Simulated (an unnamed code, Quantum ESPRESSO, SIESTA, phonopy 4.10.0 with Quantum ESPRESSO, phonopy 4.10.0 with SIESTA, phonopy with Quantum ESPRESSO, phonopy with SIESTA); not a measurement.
# K3Ti (Pm-3m): zone-centre modes from displaced atoms

Wanted: relaxed cell and Γ modes of K3Ti (Pm-3m), from more than one program.

Method: DFT PBEsol, plane waves, GBRV ultrasoft pseudopotentials (first level), in Quantum ESPRESSO 7.5.

Most raw output is cut from this account.

The structure was built from a prototype and need not be the compound's stable phase.

### 1. The structure

The structure is cubic, space group Pm-3m (No. 221). Conventional cell: a = 6.075 Å, b = 6.075 Å, c = 6.075 Å, α = 90.00°, β = 90.00°, γ = 90.00°. Ti has 12 K at 4.30 Å nearest. K has 8 K at 4.30 Å and 4 Ti at 4.30 Å nearest. Farther neighbours are not listed.

### 2. A probe with smearing

A cheap run with smearing and empty bands tells whether the crystal has a gap, which sets the smearing width and the k meshes later on.

This step: DFT PBEsol, scalar-relativistic, plane waves, PAW; PAW set soft_1 (unnamed code).

Contents of input.yaml:

```yaml
crystal:
  lattice:
    - [6.07462359, 0.0, 0.0]
    - [0.0, 6.07462359, 0.0]
    - [0.0, 0.0, 6.07462359]
  atoms:
    - { symbol: Ti, position: [0.0, 0.0, 0.0] }
    - { symbol: K, position: [0.0, 0.5, 0.5] }
    - { symbol: K, position: [0.5, 0.0, 0.5] }
    - { symbol: K, position: [0.5, 0.5, 0.0] }
kpoints:
  mp_grid: { grid: [4, 4, 4] }
hamiltonian:
  xc: pbesol
  pseudopotentials: { kind: paw, paw: { folder: soft_1 }, xc_functional: pbe }
scf:
  occupations: { method: gaussian, width: 0.1 }
output:
  forces: true
  stress: true
  eigenvalues: true
```

Run with:

```console
dft run input.yaml --threads 4 --pin off --max-ram 9216MiB --backend cpu --events-out ev --progress --plain --runs-dir out
```

The job ended after 2 s (4 threads of Intel Xeon at 2.70GHz, shared host; peak memory 0.54 GiB; 6.2 s of CPU time).

Numbers from this step:

```yaml
pressure: -0.9982 GPa
volume_per_atom: 56.04 Å³
gap_on_the_k_mesh: 0 eV
```

No gap opens on this mesh, so smearing is kept; the start stands at -1.00 GPa.

### 3. Relaxing the cell, Quantum ESPRESSO PBEsol

A level has its own equilibrium cell, which is sought here; levels that aren't relaxed below take the first one's cell. Plane waves with GBRV ultrasoft potentials: the basis doesn't move with the atoms and converges with the cutoff.

This step: DFT PBEsol, plane waves, GBRV ultrasoft pseudopotentials (Quantum ESPRESSO 7.5).

Contents of relax.py:

```python
import os
import numpy as np
from ase.io import read, write
from ase.calculators.espresso import Espresso, EspressoProfile
from ase.constraints import FixSymmetry
from ase.optimize import BFGS
from ase.filters import FrechetCellFilter

def calculator(label):
    return Espresso(profile=EspressoProfile(command='mpirun -n 4 pw.x -nk 4', pseudo_dir=os.path.abspath('pseudo')), directory=label,
                    pseudopotentials={'Ti': 'Ti.upf', 'K': 'K.upf'}, kpts=(8, 8, 8),
                    input_data=dict(ecutwfc=54.0, ecutrho=324.0, occupations='smearing', smearing='fd', degauss=0.00735, conv_thr=1e-10,
                                    mixing_beta=0.7, electron_maxstep=200, tprnfor=True, tstress=True, disk_io='none'))

atoms = read('POSCAR')
atoms.set_constraint(FixSymmetry(atoms, symprec=1e-3))
atoms.calc = calculator('relax')
opt = BFGS(FrechetCellFilter(atoms), trajectory='relax.traj')
if not opt.run(fmax=0.002, steps=80):
    raise RuntimeError('relaxation not converged')
print('cell', atoms.cell.cellpar().round(4), 'volume per atom', round(atoms.get_volume() / len(atoms), 4))
```

Contents of POSCAR:

```
Ti K 
 1.0000000000000000
     6.0746235899999999    0.0000000000000000    0.0000000000000000
     0.0000000000000000    6.0746235899999999    0.0000000000000000
     0.0000000000000000    0.0000000000000000    6.0746235899999999
 Ti  K  
   1   3
Direct
  0.0000000000000000  0.0000000000000000  0.0000000000000000
  0.0000000000000000  0.5000000000000000  0.5000000000000000
  0.5000000000000000  0.0000000000000000  0.5000000000000000
  0.5000000000000000  0.5000000000000000  0.0000000000000000
```

Run with:

```console
python relax.py
```

Hardware: 4 MPI ranks.

Step by step:

| step | energy less that of the first step (eV) | volume (Å³) |
| --- | --- | --- |
| 1 | 0.0000 | 224.16 |
| 2 | -0.0040 | 223.42 |
| 3 | -0.1048 | 192.30 |
| 4 | -0.1052 | 189.47 |
| 5 | -0.1053 | 189.88 |

```csv
"conventional cell, symmetrised",before,after,change
a (Å),6.075,5.748,-5.4 %
b (Å),6.075,5.748,-5.4 %
c (Å),6.075,5.748,-5.4 %
volume (Å³/atom),56.04,47.47,-15.3 %
```

The relaxed structure:

```
Ti K
1.0
     5.74767    0.00000    0.00000
     0.00000    5.74767    0.00000
     0.00000    0.00000    5.74767
Ti K
1 3
Direct
  0.00000 0.00000 0.00000
  0.00000 0.50000 0.50000
  0.50000 0.00000 0.50000
  0.50000 0.50000 0.00000
```

Numbers from this step:

| Property | Result |
| --- | --- |
| volume per atom | 47.47 Å³ |

The cutoff is raised for this step, since the stress converges more slowly than the forces and a low one would shrink the cell.

### 4. Displaced cells, Quantum ESPRESSO PBEsol (own cell)

At the zone centre all cells move alike, so single atoms of the unit cell are moved, by 0.02 Å along the few directions that symmetry leaves unlike.

Contents of forces.py:

```python
import os
import numpy as np
from ase.io import read, write
from ase.calculators.espresso import Espresso, EspressoProfile
from glob import glob

def calculator(label):
    return Espresso(profile=EspressoProfile(command='mpirun -n 4 pw.x -nk 4', pseudo_dir=os.path.abspath('pseudo')), directory=label,
                    pseudopotentials={'Ti': 'Ti.upf', 'K': 'K.upf'}, kpts=(8, 8, 8),
                    input_data=dict(ecutwfc=40.0, ecutrho=240.0, occupations='smearing', smearing='fd', degauss=0.00735, conv_thr=1e-10,
                                    mixing_beta=0.7, electron_maxstep=200, tprnfor=True, tstress=False, disk_io='none'))

forces = []
for name in sorted(glob('POSCAR-*')):
    atoms = read(name, format='vasp')
    atoms.calc = calculator(name.replace('POSCAR', 'disp'))
    forces.append(atoms.get_forces())
    print(name, 'energy', round(atoms.get_potential_energy(), 6), 'eV  largest force', round(float(abs(forces[-1]).max()), 5), 'eV/A', flush=True)
np.save('forces.npy', np.array(forces))
```

Contents of POSCAR:

```
Ti K 
 1.0000000000000000
     5.7476707999999963    0.0000000000000000    0.0000000000000000
     0.0000000000000000    5.7476707999999963    0.0000000000000000
     0.0000000000000000    0.0000000000000000    5.7476707999999963
 Ti  K  
   1   3
Direct
  0.0000000000000000  0.0000000000000000  0.0000000000000000
  0.0000000000000000  0.5000000000000000  0.5000000000000000
  0.5000000000000000  0.0000000000000000  0.5000000000000000
  0.5000000000000000  0.5000000000000000  0.0000000000000000
```

Contents of displace.py:

```python
import phonopy
from phonopy.interface.calculator import read_crystal_structure, write_supercells_with_displacements

cell, info = read_crystal_structure('POSCAR', interface_mode='vasp')
ph = phonopy.Phonopy(cell, supercell_matrix=[1, 1, 1], primitive_matrix='P')
ph.generate_displacements(distance=0.02)
write_supercells_with_displacements('vasp', ph.supercell, ph.supercells_with_displacements)
ph.save('phonopy_disp.yaml')
print(len(ph.supercells_with_displacements), 'displaced supercells of', len(ph.supercell), 'atoms')
```

Run with:

```console
python displace.py
python forces.py
```

The largest force components lie between 0.016 and 0.018 eV/Å. The forces are taken at 40 Ry, well under the cutoff of the relaxation, so they carry a larger basis error.

### 5. From forces to phonons, Quantum ESPRESSO PBEsol (own cell)

Forces over shifts give the constants, symmetry fills in the rest, and the drift of the forces is removed so that the acoustic modes vanish at Γ.

Contents of phonons.py:

```python
import numpy as np
import phonopy

ph = phonopy.load('phonopy_disp.yaml', produce_fc=False, is_nac=False)
f = np.load('forces.npy')
ph.forces = f - f.mean(axis=1, keepdims=True)
ph.produce_force_constants()
ph.symmetrize_force_constants()
ph.run_qpoints([[0, 0, 0]])
print('THz', np.round(ph.qpoints.frequencies[0], 3))
ph.set_irreps([0, 0, 0], degeneracy_tolerance=0.05)
ph.show_irreps()
```

Run with:

```console
python phonons.py
```

Numbers from this step:

```yaml
highest_optical_zone_centre_mode_no_lo_to_term: 115.3 cm⁻¹
lowest_optical_zone_centre_mode: 71.01 cm⁻¹
```

No LO-TO term; unit eigenvectors of the mass-weighted matrix. The modes at Γ (shares of kinetic energy by element, %):

```csv
mode,frequency (cm⁻¹),symmetry,Ti %,K %
1,0.0,T1u,29,71
2,0.0,T1u,29,71
3,0.0,T1u,29,71
4,71.0,T2u,0,100
5,71.0,T2u,0,100
6,71.0,T2u,0,100
7,79.9,T1u,63,37
8,79.9,T1u,63,37
9,79.9,T1u,63,37
10,115.3,T1u,8,92
11,115.3,T1u,8,92
12,115.3,T1u,8,92
```

Displacements in mode 6 (71.0 cm⁻¹), the largest set to 1:
```
Ti1  0.00  0.00  0.00
K2   0.00 -1.00 -0.04
K3   0.02  0.00  0.04
K4  -0.02  1.00  0.00
```

Displacements in mode 9 (79.9 cm⁻¹), the largest set to 1:
```
Ti1  0.00  0.18  1.00
K2   0.00 -0.04 -0.21
K3   0.00 -0.14 -0.21
K4   0.00 -0.04 -0.80
```

The lowest optical mode at Γ lies at 71 cm⁻¹.

### 6. Forces on displaced atoms, SIESTA PBEsol DZP

Strictly confined atomic orbitals (DZP) keep the basis small; forces then carry an error of the basis and a ripple from the real-space grid.

This step: DFT PBEsol, numerical atomic orbitals (DZP), PseudoDojo norm-conserving pseudopotentials converted to PSML (SIESTA 5.4.2).

Contents of forces.py:

```python
import os
import numpy as np
from ase.io import read, write
from ase.units import Rydberg
from ase.calculators.siesta import Siesta
from ase.calculators.siesta.parameters import Species
from glob import glob

def calculator(label):
    return Siesta(label='siesta', directory=label, command='mpirun -n 4 siesta < PREFIX.fdf > PREFIX.out', xc='PBEsol', basis_set='DZP',
                  energy_shift=0.01 * Rydberg, mesh_cutoff=800 * Rydberg, spin='non-polarized', pseudo_path=os.path.abspath('pseudo'), symlink_pseudos=True,
                  species=[Species(symbol=e, basis_set='DZP', pseudopotential=e + '.psml') for e in ['Ti', 'K']],
                  fdf_arguments={'kgrid.MonkhorstPack': ['8 0 0 0.0', '0 8 0 0.0', '0 0 8 0.0'], 'SCF.DM.Tolerance': 1e-6, 'MaxSCFIterations': 200, 'SCF.MustConverge': True,
                                 'ElectronicTemperature': '0.1 eV', 'SCF.Mixer.Weight': 0.2, 'SCF.Mixer.History': 8, 'Diag.ParallelOverK': True,
                                 'Grid.CellSampling': ['0.5 0.5 0.0', '0.5 0.0 0.5', '0.0 0.5 0.5']})

forces = []
for name in sorted(glob('POSCAR-*')):
    atoms = read(name, format='vasp')
    atoms.calc = calculator(name.replace('POSCAR', 'disp'))
    forces.append(atoms.get_forces())
    print(name, 'energy', round(atoms.get_potential_energy(), 6), 'eV  largest force', round(float(abs(forces[-1]).max()), 5), 'eV/A', flush=True)
np.save('forces.npy', np.array(forces))
```

POSCAR is that of step 4.

displace.py is that of step 4.

Run with:

```console
python displace.py
python forces.py
```

Worked out from the results:

- net force left over, by displaced cell: 1.00e-4, 1.00e-5 eV/Å

The largest force components lie between 0.015 and 0.023 eV/Å.

### 7. From forces to phonons, SIESTA PBEsol DZP

phonons.py is that of step 5.

Run with:

```console
python phonons.py
```

Numbers from this step:

* highest optical zone-centre mode (no LO-TO term): 119.3 cm⁻¹
* lowest optical zone-centre mode: 71.45 cm⁻¹

No LO-TO term; unit eigenvectors of the mass-weighted matrix. The modes at Γ (shares of kinetic energy by element, %):

```
mode  frequency (cm⁻¹)  symmetry  Ti %  K %
   1               0.0       T1u    29   71
   2               0.0       T1u    29   71
   3               0.0       T1u    29   71
   4              71.5       T2u     0  100
   5              71.5       T2u     0  100
   6              71.5       T2u     0  100
   7              85.9       T1u    51   49
   8              85.9       T1u    51   49
   9              85.9       T1u    51   49
  10             119.3       T1u    20   80
  11             119.3       T1u    20   80
  12             119.3       T1u    20   80
```

The highest optical mode goes from 115 cm⁻¹ in the first level to 119 cm⁻¹ in the same cell.

### 8. Side by side: Quantum ESPRESSO PBEsol GBRV ultrasoft 40 (own cell) and SIESTA PBEsol DZP

Both runs label their modes, so like is set beside like.

Worked out from the results:

- root-mean-square difference: 4.18 cm⁻¹
- largest difference: 6.01 cm⁻¹

Optical modes, paired by symmetry label. Frequencies side by side, by row:

```csv
q (reciprocal lattice),mode,Quantum ESPRESSO PBEsol GBRV ultrasoft 40 (own cell) (cm⁻¹),SIESTA PBEsol DZP (cm⁻¹)
0 0 0,4,71.01,71.45
0 0 0,5,71.01,71.45
0 0 0,6,71.01,71.45
0 0 0,7,79.87,85.88
0 0 0,8,79.87,85.88
0 0 0,9,79.87,85.88
0 0 0,10,115.3,119.3
0 0 0,11,115.3,119.3
0 0 0,12,115.3,119.3
```

The largest difference on the solved modes is 6.0 cm⁻¹, 5.2 % of the first level's highest frequency, on a mode that goes from 80 to 86 cm⁻¹.

### 9. The ladder

Results are set side by side.

Optical modes at the zone centre, no LO-TO term. Levels:

```csv
level,volume (Å³/atom),highest (cm⁻¹),median (cm⁻¹),lowest optical (cm⁻¹),imaginary modes
Quantum ESPRESSO PBEsol GBRV ultrasoft 40 (own cell),47.47,115.3,79.9,71,0
SIESTA PBEsol DZP,47.47,119.3,85.9,71.5,0
```

The highest mode spans 115.3 to 119.3 cm⁻¹ over the rows.

### 10. Results

```json
{
  "space group after relaxation": "Pm-3m",
  "highest and lowest optical mode, Quantum ESPRESSO PBEsol GBRV ultrasoft 40 (own cell)": "115 and 71 cm⁻¹",
  "highest and lowest optical mode, SIESTA PBEsol DZP": "119 and 72 cm⁻¹",
  "highest optical zone-centre mode (no LO-TO term) (first level)": "115.3 cm⁻¹"
}
```

**Reading.** With Quantum ESPRESSO PBEsol the optical modes of K3Ti at the zone centre run from 71 to 115 cm⁻¹, so it is stable at Γ. In the first level's cell, SIESTA PBEsol DZP misses Quantum ESPRESSO PBEsol GBRV ultrasoft 40 by 3.6 % of its highest frequency (root mean square). No row of the table has an imaginary mode at the zone centre; other wavevectors were not solved. These are harmonic frequencies at zero temperature: anharmonic shifts and linewidths and thermal expansion are left out. In a metal the frequencies hang on the k mesh and the smearing, most of all near Kohn anomalies. The runs are without spin polarisation, although the cell has an odd electron count or an open d or f shell, so a magnetic state was not tested. The unnamed code's run uses PAW files made for PBE under another functional. The structure is a hypothetical one, built on a prototype. The electrons are smeared by 0.1 eV in the forces, which acts like an electron temperature; in a metal or semimetal, modes can move by several per cent with it and with the k mesh.

[Host names and launcher messages were left out of these logs when they were recorded.]

[Logs are printed without paths, hosts, clocks, repeated set-up lines and the standing remarks that a program may print on its own settings, such as how far it seeks lower states.]

[Hosts, paths, dates, database ids (printed as entryN), source tags and the programs' standing remarks are cut or masked in the printed files.]
